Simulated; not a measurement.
# Graphene on SnS2: bands of a van der Waals stack, part 3 of 3

Aim: the bands of graphene on SnS2, sorted by sheet, and how their edges line up. Spin–orbit coupling is left out of the bands unless a step names it.

DFT, LDA, plane-wave PAW, default files, scalar-relativistic.

So far, work function, upper face (eV): step 2 (relaxing the atoms) 4.57; step 3 (unfolding onto the small cell) 4.71.

## (4) Unfolding onto the lower sheet

The supercell folds the bands of 4 small cells together. Projecting each state on the small cell's wave vectors undoes that and gives the initial-state part of what angle-resolved photoemission maps, without matrix elements.

Contents of input.yaml:

```yaml
crystal:
  lattice:
    - [7.35984688, 0.0, 0.0]
    - [-3.67992344, 6.373814366, 0.0]
    - [0.0, 0.0, 20.272064295]
  atoms:
    - { symbol: C, position: [0.2221933859, 0.7778066141, 0.6483747258] }
    - { symbol: C, position: [0.2221933859, 0.4443867718, 0.6483747258] }
    - { symbol: C, position: [0.5556132282, 0.7778066141, 0.6483747258] }
    - { symbol: C, position: [0.2222219492, 0.1111109746, 0.6496903398] }
    - { symbol: C, position: [0.5555774601, 0.4444225399, 0.6493282453] }
    - { symbol: C, position: [0.8888890254, 0.7777780508, 0.6496903398] }
    - { symbol: C, position: [0.5555774601, 0.1111549203, 0.6493282453] }
    - { symbol: C, position: [0.8888450797, 0.4444225399, 0.6493282453] }
[... 18 atom lines left out ...]
    - { symbol: S, position: [0.0, 0.0, 0.354946485] }
    - { symbol: S, position: [0.0002963478, 0.5001481739, 0.354746776] }
    - { symbol: S, position: [0.4998518261, -0.0002963478, 0.354746776] }
    - { symbol: S, position: [0.4998518261, 0.5001481739, 0.354746776] }
kpoints:
  mp_grid: { grid: [6, 6, 1] }
scf:
  occupations: { method: fermi_dirac, width: 0.05 }
  n_extra_bands: 24
hamiltonian:
  xc: lda
  pseudopotentials: { kind: paw }
output:
  forces: true
  write_potential: true
  volumetric_format: []
  eigenstates:
    kpoints:
      - [-0.33333333, -0.33333333, 0.0]
      - [-0.375, -0.375, 0.0]
      - [-0.41666667, -0.41666667, 0.0]
      - [-0.45833333, -0.45833333, 0.0]
      - [0.5, 0.5, 0.0]
      - [0.45833333, 0.45833333, 0.0]
      # [... 29 more points ...]
      - [-0.25, 0.5, 0.0]
      - [-0.29166667, -0.41666667, 0.0]
    e_range: [-6.0, 4.0]
    unfold:
      supercell_matrix: [[2, 0, 0], [0, 2, 0], [0, 0, 1]]
      layers: { axis: 3, edges: [0.019444, 0.573251, 0.984991] }
efield:
  axis: 3
  dipole_correction: true
```

Command:

```
$ dft run input.yaml --threads 4 --pin off --max-ram 20480MiB --backend cpu --events-out ev --progress --plain --runs-dir out
```

Run time: 4.4 min. Hardware: 4 threads of Arm Neoverse V1, shared host; peak memory 3.9 GiB.

A(k,E), total over k along the path and E. Zero: Fermi level.

Ten even steps from '_' (0.0 eV⁻¹) to '@' (5.8 eV⁻¹), each cell a mean:
```
::..______..::::________..________....::..______________..::
............::::----..________::..______::____________......
--------::::::..__..--::__..--::::--..____..______....------
______________________::----________::..__....__....--______
______________________________________::::......::::________
________________________________________..----**--__________
____________________________________________::....__________
__________________________________________..____....________
__________________________________________..______..________
______......__________....................__________::______
::------::--==----==**######==----==++******++++==--::----::
++==::..--====++####****@@%%##++==----::::::::::--++**====++
__..--++**======--..--**--==**++::::::..____________..--..__
____--==....--::....++..____::--**::......__..::..____....__
__----__..--..____++..______..::::**==..::--::::::::..__....
**--____::..____----__________::....==****++--------::....++
==....==::____--==______________::____..++++==--::..--==**++
..==**--------==..________________::__::____--..--====**==..
****--::--====..__________________..--..______==++**==::==++
==--==::..::::..____________________::..____::::::::==++==++
##**--====--..____________________....::::::::....------**##
..::----..__::..__________________..____--**++**--::----....
```
Columns: k along the path (Å⁻¹) from 0 to 2.69; rows upwards: E (eV) from -5.7 to 1.98.

A(k,E), top over k along the path and E. Zero: Fermi level.

Values in eV⁻¹, 12 rows by 16 columns, each cell a mean:
```
0.71 0.27 0.30 0.87 0.35 0.09 0.01 0.02 0.18 0.44 0.86 0.23 0.02 0.06 0.35 0.69
0.11 0.05 0.05 0.14 0.09 0.13 0.06 0.12 0.07 0.08 0.08 0.81 0.09 0.53 0.20 0.11
0.02 0.01 0.02 0.02 0.02 0.02 0.17 0.07 0.02 0.02 0.03 0.18 1.07 0.19 0.02 0.02
0.01 0.01 0.02 0.02 0.01 0.02 0.10 0.08 0.01 0.01 0.02 0.23 0.65 0.23 0.02 0.01
0.02 0.03 0.04 0.04 0.02 0.08 0.02 0.06 0.04 0.02 0.06 0.41 0.05 0.66 0.06 0.02
0.15 0.20 0.38 0.46 0.16 0.06 0.02 0.03 0.10 0.16 0.36 0.14 0.08 0.20 0.48 0.16
0.22 0.47 1.44 0.90 0.37 0.07 0.07 0.07 0.12 0.63 0.49 0.10 0.10 0.13 0.56 0.23
0.41 1.61 0.38 0.12 0.29 0.17 0.12 0.11 0.24 0.36 0.67 0.62 0.87 0.70 0.38 0.51
2.17 0.38 0.18 0.18 0.11 0.25 0.07 0.14 0.31 0.08 0.47 1.16 0.25 0.46 0.83 1.90
1.42 1.44 1.23 0.40 0.21 0.16 0.16 0.23 0.10 0.11 0.51 0.50 0.65 0.95 2.02 1.46
1.24 0.77 0.38 0.59 0.20 0.11 0.32 0.18 0.07 0.42 0.34 0.31 1.75 1.50 1.13 1.48
0.41 0.82 0.68 0.94 0.10 0.13 0.15 0.15 0.11 0.67 0.24 1.88 2.08 1.28 0.47 0.25
```
Columns: k along the path (Å⁻¹) from 0 to 2.69; rows upwards: E (eV) from -5.7 to 1.98.

A(k,E), bottom over k along the path and E. Zero: Fermi level.

Ten even steps from '0' (0.0 eV⁻¹) to '9' (5.7 eV⁻¹), each cell a mean:
```
000000000000100000000000000000
100111123300000110000000000000
333322210132013222100000000333
000000000002330000210000002000
000000000000000000022100120000
000000000000000000001333200000
000000000000000000000000000000
000000000000000000000000000000
000000000000000000000000000000
000011000001111111100000000000
233222232467874333455555421222
531011246756986533222222355345
012333332136346520000000001100
000111320051002361000000000000
000002100510001116410111000000
000021003200000211464222331000
000210033000000020013433202100
012101331000000002000011221210
132232210000000001100000011132
322202100000000000210000002213
652231000000000000022000000256
012200000000000000001100012310
```
Columns: k along the path (Å⁻¹) from 0 to 2.69; rows upwards: E (eV) from -5.7 to 1.98.

Peaks of A(k,E) at the labelled points: for each region the eleven nearest the zero at most, each over 6 % of that point's highest, and the highest may be left out; weight and spread sum the levels within three half widths or 0.3 eV, so near peaks share levels. Peaks of the spectral function, the first 40 of 57 rows:

| point | weight on | E (eV) | A (1/eV) | weight near the peak | rms spread of levels (eV) |
| --- | --- | --- | --- | --- | --- |
| K | total | -5.16 | 6.913 | 1.992 | 0.035 |
| K | total | -4.7 | 5.805 | 2.327 | 0.066 |
| K | total | -4.6 | 6.608 | 2.327 | 0.066 |
| K | total | -3.58 | 7.62 | 2.579 | 0.057 |
| K | total | -2.02 | 5.013 | 2.023 | 0.075 |
| K | total | -1.88 | 4.923 | 2.03 | 0.077 |
| K | total | 1.24 | 4.185 | 1.062 | 0.015 |
| K | total | 1.78 | 1.816 | 0.573 | 0.051 |
| K | top | -5.48 | 0.482 | 0.148 | 0.128 |
| K | top | -4.6 | 5.353 | 1.365 | 0.022 |
| K | top | -3.58 | 6.821 | 2.272 | 0.056 |
| K | top | -1.88 | 0.575 | 0.196 | 0.093 |
| K | top | 1.78 | 1.698 | 0.565 | 0.051 |
| K | bottom | -5.16 | 6.55 | 1.928 | 0.035 |
| K | bottom | -4.72 | 4.05 | 0.962 | 0.003 |
| K | bottom | -3.66 | 0.965 | 0.307 | 0.058 |
| K | bottom | -2.02 | 4.647 | 1.834 | 0.075 |
| K | bottom | -1.88 | 4.349 | 1.834 | 0.074 |
| K | bottom | 1.24 | 3.863 | 0.981 | 0.01 |
| Γ | total | -4.7 | 0.815 | 0.357 | 0.089 |
| Γ | total | -4.54 | 0.892 | 0.357 | 0.089 |
| Γ | total | -2.08 | 9.605 | 3.01 | 0.057 |
| Γ | total | -1.66 | 8.307 | 2.016 | 0.018 |
| Γ | total | 0.18 | 0.9 | 0.205 | 0.033 |
| Γ | total | 0.78 | 4.027 | 0.999 | 0 |
| Γ | top | -5.64 | 0.48 | 0.124 | 0.06 |
| Γ | top | -4.7 | 0.792 | 0.355 | 0.089 |
| Γ | top | -4.54 | 0.865 | 0.355 | 0.089 |
| Γ | top | -3.32 | 0.125 | 0.027 | 0.003 |
| Γ | top | -2.86 | 0.339 | 0.083 | 0 |
| Γ | top | -2.18 | 0.144 | 0.035 | 0.027 |
| Γ | top | -1.86 | 0.073 | 0.019 | 0.1 |
| Γ | top | 0.18 | 0.791 | 0.204 | 0.033 |
| Γ | top | 0.78 | 0.109 | 0.024 | 0 |
| Γ | bottom | -2.08 | 9.537 | 2.961 | 0.054 |
| Γ | bottom | -1.66 | 8.281 | 1.998 | 0.005 |
| Γ | bottom | 0.78 | 3.918 | 0.975 | 0 |
| M | total | -5.64 | 8.149 | 2.959 | 0.136 |
| M | total | -4.7 | 4.539 | 1.881 | 0.089 |
| M | total | -4.54 | 4.493 | 1.881 | 0.089 |

From the Fermi level. Table of planar mean, electrostatic potential by z:

z (Å), planar mean, electrostatic potential (eV) and a bar from the least value:
```
        0        5.1 ##############################
        1        5.5 ##############################
        2        5.5 ##############################
        3        5.5 ##############################
        4        5.5 ##############################
        5        5.5 ##############################
        6        4.5 #############################
        7       -4.8 ####################
        8       -5.5 ###################
        9       -3.9 #####################
       10       -5.9 ###################
       11        3.1 ############################
       12        3.4 ############################
       13      -25.3 
       14        0.4 #########################
       15        4.6 #############################
       16        4.7 #############################
       17        4.7 #############################
       18        4.7 #############################
       19        4.7 #############################
       20        5.0 #############################
```

Regions along c: top from 11.6 to 20.0 Å, bottom from 0.4 to 11.6 Å.

States with weight above 0.08 nearest the zero at K of the zone, within the window kept, -6.0 to 2.0 eV (levels that the program groups as degenerate share a row):

| E (eV) | weight, total | weight, top | weight, bottom |
| --- | --- | --- | --- |
| -4.59 | 0.44 | 0.44 | 0.00 |
| -3.68 | 0.87 | 0.69 | 0.18 |
| -3.58 | 0.85 | 0.79 | 0.06 |
| -3.54 | 0.85 | 0.79 | 0.06 |
| -2.02 | 0.93 | 0.02 | 0.91 |
| -1.87 | 0.96 | 0.11 | 0.85 |
| 1.24 | 0.97 | 0.02 | 0.95 |
| 1.74 | 0.20 | 0.20 | 0.00 |
| 1.79 | 0.19 | 0.18 | 0.01 |
| 1.86 | 0.18 | 0.18 | 0.00 |

States with weight above 0.08 nearest the zero at Γ of the zone, within the window kept, -6.0 to 2.0 eV (levels that the program groups as degenerate share a row):

| E (eV) | weight, total | weight, top | weight, bottom |
| --- | --- | --- | --- |
| -4.71 | 0.11 | 0.11 | 0.00 |
| -4.53 | 0.13 | 0.13 | 0.00 |
| -2.85 | 0.08 | 0.08 | 0.00 |
| -2.19 | 1.00 | 0.03 | 0.96 |
| -2.07 | 2.00 | 0.00 | 2.00 |
| -1.65 | 2.00 | 0.00 | 2.00 |
| 0.18 | 0.10 | 0.10 | 0.00 |
| 0.18 | 0.10 | 0.10 | 0.00 |
| 0.78 | 1.00 | 0.02 | 0.97 |

States with weight above 0.08 nearest the zero at M of the zone, within the window kept, -6.0 to 2.0 eV (levels that the program groups as degenerate share a row):

| E (eV) | weight, total | weight, top | weight, bottom |
| --- | --- | --- | --- |
| -3.32 | 0.33 | 0.03 | 0.30 |
| -2.85 | 0.64 | 0.64 | 0.00 |
| -1.86 | 0.66 | 0.03 | 0.63 |
| -1.85 | 0.33 | 0.01 | 0.32 |
| -1.78 | 0.67 | 0.01 | 0.66 |
| -1.76 | 0.33 | 0.00 | 0.33 |
| 0.00 | 0.67 | 0.03 | 0.64 |
| 0.01 | 0.33 | 0.00 | 0.33 |
| 0.18 | 0.63 | 0.61 | 0.03 |
| 0.18 | 0.63 | 0.60 | 0.04 |

The largest force component on a free atom is 0.099 eV/Å. The relaxation held a dispersion term that this run leaves out, so the two needn't agree; the term doesn't enter the levels. The work function differs by 0.15 eV from that of the relaxation's coarser mesh, a measure of the mesh error.

## (5) Summary of results

```
least gap of the main run, on its meshes and path            : under 0.05 eV or none
work function, upper face                                    : 4.71 eV
strongest listed peak within 13 eV of the zero, at 1486.7 eV : 12.5 eV binding, mostly S 3s
strongest listed peak within 13 eV of the zero, at 21.2 eV   : 6.4 eV binding, mostly C 2p
```

Graphene on SnS2 has no clear gap on its mesh. At 21.2 eV the valence spectrum has its highest listed peaks within 10.8 eV at 3.5 eV (C 2p), 4.5 eV (C 2p), 5.2 eV (C 2p), 6.4 eV (C 2p) and 7.2 eV (C 2p). At 1486.7 eV the valence spectrum has its highest listed peaks within 23.8 eV at 1.9 eV (S 3p), 12.5 eV (S 3s), 13.9 eV (mixed, S 3s leading), 14.7 eV (mixed, S 3s leading) and 22.1 eV (Sn 4d). The shell named is the one with most of the intensity, cross sections included, not always the one with most states there. In the main run, from 1486.7 eV towards hard X-rays the S 3s share grows by 12 points, as its cross section falls more slowly with photon energy than those of the shells it gains on. With unfolded onto the lower sheet's zone, the work function stays within 0.02 eV. Semilocal functionals put filled localised shells such as Sn 4d too near the top of the filled states. Spin–orbit coupling is left out, which matters for the heavy atoms here. Unfolded onto one sheet's zone, the other sheet's bands appear as copies of varying weight, since they don't share its period.

[Logs are printed without paths, hosts, clocks, repeated set-up lines and the standing remarks that a program may print on its own settings, such as how far it seeks lower states.]

[Hosts, paths, dates, database ids (printed as entryN), source tags and the programs' standing remarks are cut or masked in the printed files.]

[Maps of the electrostatic potential energy from the program leave out the sawtooth potential of an applied field or a dipole correction, so their vacuum need not be flat; work functions include it.]
